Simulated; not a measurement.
Planning a run of the program on MgO (4H polytype) (P6_3mc). The input:

The structure was built from a prototype and need not be the compound's stable phase.

```yaml
crystal:
  lattice:
    - [3.2156474705, 0.0, 0.0]
    - [-1.6078237353, 2.7848323991, 0.0]
    - [0.0, 0.0, 10.2832698745]
  atoms:
    - { symbol: Mg, position: [0.0, 0.0, -0.0022218417] }
    - { symbol: Mg, position: [0.3333333333, 0.6666666667, 0.2491126581] }
    - { symbol: Mg, position: [0.0, 0.0, 0.4977781583] }
    - { symbol: Mg, position: [0.6666666667, 0.3333333333, 0.7491126581] }
    - { symbol: O, position: [0.0, 0.0, 0.1892272191] }
    - { symbol: O, position: [0.3333333333, 0.6666666667, 0.4388819645] }
    - { symbol: O, position: [0.0, 0.0, 0.6892272191] }
    - { symbol: O, position: [0.6666666667, 0.3333333333, 0.9388819645] }
kpoints:
  mp_grid: { grid: [6, 6, 2] }
hamiltonian:
  xc: lda
  pseudopotentials: { kind: paw, paw: { folder: soft_1 }, xc_functional: pbe }
scf:
  occupations: { method: fixed }
gw:
  n_empty_bands: 209
  ecut_chi: 100
  qp_bands: [v2, c2]
  qp_kpoints: band_edges
  screening: { model: contour_deformation }
accuracy: high
```

```sh
dft run input.yaml --threads 4 --pin off --max-ram 17510MiB --backend cpu --events-out ev --progress --plain --runs-dir out
```

**Question.** Estimate wall time and host memory on 4 threads of Arm Neoverse V1, shared host.

It took 2 min; on shared hardware allow 61 s to 4.1 min. Peak host memory was 1.0 GiB. The sizes that set the cost: 1823 plane waves a state, 14 irreducible k points, 241 bands summed, 215 plane waves in the screening and 9 SCF cycles.

The screening grows as filled bands × empty bands × pairs of k points, times the square of the screening basis for the matrix.

[Paths, hosts, dates, memory and timing lines, banners, echoed tables and standing remarks are left out of the program output.]

[Logs are printed without paths, hosts, clocks, repeated set-up lines and the standing remarks that a program may print on its own settings, such as how far it seeks lower states.]

[Runs of the session that timed out or met a known fault of the program may be left out.]

[Cells called generated may have been cut or substituted from an entry of the Crystallography Open Database or the Materials Project.]

[Hosts, paths, dates, database ids (printed as entryN), source tags and the programs' standing remarks are cut or masked in the printed files.]
